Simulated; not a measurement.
Entries from a set of simulations; values are calculated unless marked as measured.

```cif
data_zrges2icl
_symmetry_space_group_name_H-M 'P 1'
_symmetry_Int_Tables_number 1
_cell_length_a 3.7341
_cell_length_b 3.7341
_cell_length_c 47.5169
_cell_angle_alpha 90.000
_cell_angle_beta 90.000
_cell_angle_gamma 120.000
_cell_volume 573.78
loop_
_atom_site_label
_atom_site_type_symbol
_atom_site_fract_x
_atom_site_fract_y
_atom_site_fract_z
_atom_site_occupancy
I1 I 0.66667 0.33333 0.40512 1
Ge2 Ge 0.00000 0.00000 0.44582 1
Cl3 Cl 0.33333 0.66667 0.47724 1
S4 S 0.00000 0.00000 0.53629 1
Zr5 Zr 0.33333 0.66667 0.56553 1
S6 S 0.66667 0.33333 0.59488 1
_calc_subject 'The stack of 1T-GeClI under 1T-ZrS2, shifted by a third of the diagonal between two gates'
_calc_method 'plane-wave DFT, PBEsol-D3(BJ), built-in PAW (and 2 further levels or steps)'
_calc_program 'unnamed code'
_calc_settings_of_one_run 'cutoff 420 eV, 24×24×1 k-mesh, smearing width 0.05 eV, 2 layers, stack of 1T-GeClI under 1T-ZrS2, shifted by a third of the diagonal, gates two, opposite, displacement field 0, distance from the layer to a gate 4.5 Å'
_calc_cost '8 runs, 19 min in all on 4 threads of AMD EPYC 7R43, shared host (the runs of this entry)'
_calc_notes 'Spin-orbit coupling is left out, which matters for the bands of elements this heavy.'
_calc_gap_with_uncharged_gates '1.05 eV'
_calc_electrostatic_distance_between_the_gates '8.14 Å'
_calc_geometric_distance_between_the_gates '18.0 Å'
_calc_gap_at_4p34_v_nm '1.38 eV'
```

[Logs are printed without paths, hosts, clocks, repeated set-up lines and the standing remarks that a program may print on its own settings, such as how far it seeks lower states.]

[Hosts, paths, dates, database ids (printed as entryN), source tags and the programs' standing remarks are cut or masked in the printed files.]

[Maps of the electrostatic potential energy from the program leave out the sawtooth potential of an applied field or a dipole correction, so their vacuum need not be flat; planar profiles and work functions include it.]
